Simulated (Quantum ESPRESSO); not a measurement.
# 1T-HfSSe, 1 layer: a series in biaxial strain, part 3 of 7

Wanted: a table for 1T-HfSSe, 1 layer against biaxial strain, and what can be fitted to it.

Quantum ESPRESSO 7.5; plane-wave DFT, PBE, GBRV ultrasoft pseudopotentials.

So far. Step 2 (Relaxing cell and ions of the reference):  The last row is no step: it is a fresh SCF in the final cell with a new plane-wave basis, +0 meV from the row before. Step 3 (Relaxing the ions, -4 %): The relaxation lowers the energy by 18 meV an atom.

## Step 4: Self-consistent run, -4 %

The self-consistent run of this member.

File m0.scf.in:

```
&control
  prefix = 'm0.scf'
  outdir = './out'
  pseudo_dir = './pseudo'
  calculation = 'scf'
  tprnfor = .true.
  tefield = .true.
  dipfield = .true.
/
&system
  ibrav = 0
  nat = 3
  ntyp = 3
  ecutwfc = 40
  ecutrho = 200
  occupations = 'smearing'
  smearing = 'fd'
  degauss = 0.002
  edir = 3
  emaxpos = 0.97
  eopreg = 0.04
  eamp = 0.0
  nbnd = 16
/
&electrons
  conv_thr = 1e-09
  mixing_beta = 0.4
  electron_maxstep = 120
  mixing_mode = 'plain'
/
ATOMIC_SPECIES
  Se  78.9710  se_pbe_v1.uspp.F.UPF
  Hf  178.4900  hf_pbe_v1.uspp.F.UPF
  S   32.0600  s_pbe_v1.4.uspp.F.UPF
CELL_PARAMETERS angstrom
  3.56508485568000 0.00000000000000 0.00000000000000
  -1.78254242784000 3.08745405120000 0.00000000000000
  0.00000000000000 0.00000000000000 18.36212157500000
ATOMIC_POSITIONS crystal
  Se  0.666666666700 0.333333333300 0.414588349200
  Hf  0.000000000000 0.000000000000 0.506312069800
  S   0.333333333300 0.666666666700 0.585708400700
K_POINTS automatic
  12 12 1 0 0 0
```

Started as:

```console
> OMP_NUM_THREADS=1 mpirun -n 4 pw.x -nk 4 -in m0.scf.in > m0.scf.out
```

What it wrote:

```text
[banner, memory and clock lines left out]
Program PWSCF v.7.5 starts
[citation notice left out]

[...]
bravais-lattice index     =            0
     lattice parameter (alat)  =       6.7370  a.u.
     unit-cell volume          =    1363.9229 (a.u.)^3
     number of atoms/cell      =            3
     number of atomic types    =            3
     number of electrons       =        24.00
     number of Kohn-Sham states=           16
     kinetic-energy cutoff     =      40.0000  Ry
     charge density cutoff     =     200.0000  Ry
     scf convergence threshold =      1.0E-09
     mixing beta               =       0.4000
     number of iterations used =            8  plain     mixing
     Exchange-correlation=  SLA  PW   PBX  PBC
                           (   1   4   3   4   0   0   0)

[...]
PseudoPot. # 1 for Se read from file:
     ./pseudo/se_pbe_v1.uspp.F.UPF
     Pseudo is Ultrasoft + core correction, Zval =  6.0
     Generated by new atomic code, or converted to UPF format
     Using radial grid of  877 points,  6 beta functions with:
                l(1) =   0
                l(2) =   0
                l(3) =   1
                l(4) =   1
                l(5) =   2
                l(6) =   2
     Q(r) pseudized with  8 coefficients,  rinner =    1.300   1.300   1.300
                                                       1.300   1.300

     PseudoPot. # 2 for Hf read from file:
     ./pseudo/hf_pbe_v1.uspp.F.UPF
     Pseudo is Ultrasoft + core correction, Zval = 12.0
     Generated by new atomic code, or converted to UPF format
     Using radial grid of  921 points,  8 beta functions with:
                l(1) =   0
                l(2) =   0
                l(3) =   0
                l(4) =   1
                l(5) =   1
                l(6) =   2
                l(7) =   2
                l(8) =   3
     Q(r) pseudized with  6 coefficients,  rinner =    1.200   1.200   1.200
                                                       1.200   1.200   1.200
                                                       1.200

     PseudoPot. # 3 for S  read from file:
     ./pseudo/s_pbe_v1.4.uspp.F.UPF
     Pseudo is Ultrasoft + core correction, Zval =  6.0
     Generated by new atomic code, or converted to UPF format
     Using radial grid of  907 points,  6 beta functions with:
                l(1) =   0
                l(2) =   0
                l(3) =   1
                l(4) =   1
                l(5) =   2
                l(6) =   2
     Q(r) pseudized with  8 coefficients,  rinner =    1.300   1.300   1.300
                                                       1.300   1.300

     atomic species   valence    mass     pseudopotential
     Se                6.00    78.97100     Se( 1.00)
     Hf               12.00   178.49000     Hf( 1.00)
     S                 6.00    32.06000     S ( 1.00)

     No symmetry found

[...]
number of k points=    74  Fermi-Dirac smearing, width (Ry)=  0.0020
[...]
Dense  grid:    65233 G-vectors     FFT dimensions: (  32,  32, 160)

     Smooth grid:    46729 G-vectors     FFT dimensions: (  27,  27, 144)

     Check: negative core charge=   -0.000013

     Initial potential from superposition of free atoms

     starting charge      21.9999, renormalised to      24.0000

     negative rho (up, down):  1.151E-01 0.000E+00

     Adding external electric field

     Computed dipole along edir(3) :
        Dipole                0.2332 Ry au,          0.5927 Debye
        Dipole field          0.0021 Ry au,

        Potential amp.       -0.1431 Ry
        Total length         33.3114 bohr

     Starting wfcs are   21 randomized atomic wfcs

     per-process dynamical memory:    79.1 Mb

     Self-consistent Calculation

     iteration #  1     ecut=    40.00 Ry     beta= 0.40
     Davidson diagonalization with overlap
     ethr =  1.00E-02,  avg # of iterations =  4.5

     negative rho (up, down):  1.111E-01 0.000E+00

     Adding external electric field

     Computed dipole along edir(3) :
        Dipole               -0.2490 Ry au,         -0.6329 Debye
        Dipole field         -0.0023 Ry au,

        Potential amp.        0.1528 Ry
        Total length         33.3114 bohr

     total energy              =    -226.91541990 Ry
     estimated scf accuracy    <       1.03577565 Ry

     iteration #  2     ecut=    40.00 Ry     beta= 0.40
[...]
negative rho (up, down):  1.106E-01 0.000E+00

[...]
Dipole                0.5163 Ry au,          1.3122 Debye
[...]
total energy              =    -226.88453833 Ry
     estimated scf accuracy    <       0.36088680 Ry

     iteration #  3     ecut=    40.00 Ry     beta= 0.40
[...]
negative rho (up, down):  1.104E-01 0.000E+00

[...]
Dipole               -0.0865 Ry au,         -0.2199 Debye
[...]
total energy              =    -226.86469901 Ry
     estimated scf accuracy    <       0.96460364 Ry

     iteration #  4     ecut=    40.00 Ry     beta= 0.40
[...]
negative rho (up, down):  1.108E-01 0.000E+00

[...]
Dipole               -0.0385 Ry au,         -0.0978 Debye
[...]
total energy              =    -226.97358324 Ry
     estimated scf accuracy    <       0.04656179 Ry

     iteration #  5     ecut=    40.00 Ry     beta= 0.40
[...]
negative rho (up, down):  1.116E-01 0.000E+00

[...]
Dipole                0.0039 Ry au,          0.0100 Debye
[...]
total energy              =    -226.97960146 Ry
     estimated scf accuracy    <       0.00553149 Ry

     iteration #  6     ecut=    40.00 Ry     beta= 0.40
[...]
negative rho (up, down):  1.120E-01 0.000E+00

[...]
Dipole               -0.0132 Ry au,         -0.0335 Debye
[...]
total energy              =    -226.98038379 Ry
     estimated scf accuracy    <       0.00080530 Ry

[...]
iteration # 11     ecut=    40.00 Ry     beta= 0.40
[...]
negative rho (up, down):  1.122E-01 0.000E+00

[...]
Dipole               -0.0058 Ry au,         -0.0147 Debye
[...]
total energy              =    -226.98054417 Ry
     estimated scf accuracy    <       0.00000006 Ry

     iteration # 12     ecut=    40.00 Ry     beta= 0.40
[...]
negative rho (up, down):  1.122E-01 0.000E+00

[...]
Dipole               -0.0058 Ry au,         -0.0147 Debye
[...]
total energy              =    -226.98054420 Ry
     estimated scf accuracy    <          5.2E-09 Ry

     iteration # 13     ecut=    40.00 Ry     beta= 0.40
[...]
negative rho (up, down):  1.122E-01 0.000E+00

[...]
Dipole               -0.0058 Ry au,         -0.0148 Debye
[...]
total energy              =    -226.98054421 Ry
     estimated scf accuracy    <          1.4E-09 Ry

     iteration # 14     ecut=    40.00 Ry     beta= 0.40
[...]
negative rho (up, down):  1.122E-01 0.000E+00

[...]
Dipole               -0.0058 Ry au,         -0.0147 Debye
[...]
End of self-consistent calculation

          k = 0.0000 0.0000 0.0000 (  5853 PWs)   bands (ev):

   -63.2108 -31.8879 -31.7853 -31.7853 -14.4608 -13.2578  -5.7897  -3.6429
    -3.6429  -2.5409  -0.7834  -0.7834   0.7471   0.7471   1.0051   3.3212

          k = 0.0000 0.0962 0.0000 (  5819 PWs)   bands (ev):

   -63.2102 -31.8846 -31.8008 -31.7887 -14.3770 -13.2475  -5.6873  -3.9318
    -3.6123  -2.3264  -1.4252  -1.0368   0.7239   1.0414   1.2302   3.4903

[...]
the Fermi energy is    -0.6389 ev

!    total energy              =    -226.98054421 Ry
     estimated scf accuracy    <          2.1E-10 Ry
     smearing contrib. (-TS)   =      -0.00000374 Ry
     internal energy E=F+TS    =    -226.98054047 Ry

     The total energy is F=E-TS. E is the sum of the following terms:
     one-electron contribution =    -648.55237902 Ry
     hartree contribution      =     324.66821378 Ry
     xc contribution           =    -113.98131942 Ry
     ewald contribution        =     210.88494390 Ry
     electric field correction =       0.00000031 Ry

     convergence has been achieved in  14 iterations

     negative rho (up, down):  1.122E-01 0.000E+00

     Forces acting on atoms (cartesian axes, Ry/au):

     atom    1 type  1   force =     0.00000001   -0.00000002   -0.00009248
     atom    2 type  2   force =    -0.00000004    0.00000003    0.00039336
     atom    3 type  3   force =     0.00000003   -0.00000001   -0.00030088

     Total force =     0.000504     Total SCF correction =     0.000041

[...]
```

Wall time 61 s (4 MPI ranks of Arm Neoverse V1, shared host); peak memory 0.81 GiB.

This step gave:

| Quantity | Value |
| --- | --- |
| free energy | -3088.2276 eV |
| Fermi energy | -0.6389 eV |
| dipole along the normal | -0.003060 e·Å |
| valence top, on the run's zero | -0.7834 eV |
| conduction bottom, on the run's zero | -0.4775 eV |
| gap by band count | 0.3059 eV |

## Step 5: Electrostatic potential, -4 %

plot_num = 11 writes the bare and Hartree potential, from which vacuum levels or, in a crystal, the mean potential are read.

File m0.pot.in:

```
&inputpp
  prefix = 'm0.scf'
  outdir = './out'
  filplot = 'm0.pot.dat'
  plot_num = 11
/
```

Started as:

```console
> OMP_NUM_THREADS=1 mpirun -n 4 pp.x -in m0.pot.in > m0.pot.out
```

What it wrote:

```text
[banner, memory and clock lines left out]
Program POST-PROC v.7.5 starts

          URL

     ./out/m0.scf.save/

     IMPORTANT: XC functional enforced from input :
     Exchange-correlation= PBE
                           (   1   4   3   4   0   0   0)
     Any further DFT definition will be discarded
     Please, verify this is what you really want

     Check: negative core charge=   -0.000013

     negative rho (up, down):  1.122E-01 0.000E+00

     Adding external electric field

     Computed dipole along edir(3) :
        Dipole               -0.0058 Ry au,         -0.0147 Debye
        Dipole field         -0.0001 Ry au,

        Potential amp.        0.0035 Ry
        Total length         33.3114 bohr

     Calling punch_plot, plot_num =  11

     Adding external electric field

     Computed dipole along edir(3) :
        Dipole               -0.0058 Ry au,         -0.0147 Debye
        Dipole field         -0.0001 Ry au,

        Potential amp.        0.0035 Ry
        Total length         33.3114 bohr

     Writing data to file  m0.pot.dat
     Message from routine chdens:
     namelist plot not found or invalid, exiting
```

It took 1.3 s on 4 MPI ranks; peak memory 0.14 GiB.

This step gave:

- slope of the potential above: 6.83e-5 eV/Å
- upper vacuum line continued to the top atoms, over the valence top: 5.445 eV
- slope of the potential below: -3.64e-5 eV/Å
- lower vacuum line continued to the bottom atoms, over the valence top: 5.395 eV
- vacuum level at the upper face over the valence top of the mesh: 5.445 eV
- vacuum level at the lower face over the valence top of the mesh: 5.395 eV

Electrostatic potential energy of an electron, with the sawtooth; zero at the highest filled level of the SCF mesh. Potential energy, planar mean against z:

```csv
z (Å),"potential energy, planar mean (eV)"
0,5.41
1,5.39
2,5.39
3,5.39
4,5.39
5,5.38
6,5.04
7,-1.89
8,-9.15
9,-6.07
10,-6.14
11,-7.77
12,4.64
13,5.41
14,5.44
15,5.44
16,5.45
17,5.45
18,5.43
```

[end of part 3 of 7]

[Logs are printed without paths, hosts, clocks, repeated set-up lines and the standing remarks that a program may print on its own settings, such as how far it seeks lower states.]

[Hosts, paths, dates, database ids (printed as entryN), source tags and the programs' standing remarks are cut or masked in the printed files.]

[Maps of the electrostatic potential energy from the unnamed code leave out the sawtooth potential of an applied field or a dipole correction, so their vacuum need not be flat; planar profiles and work functions include it.]
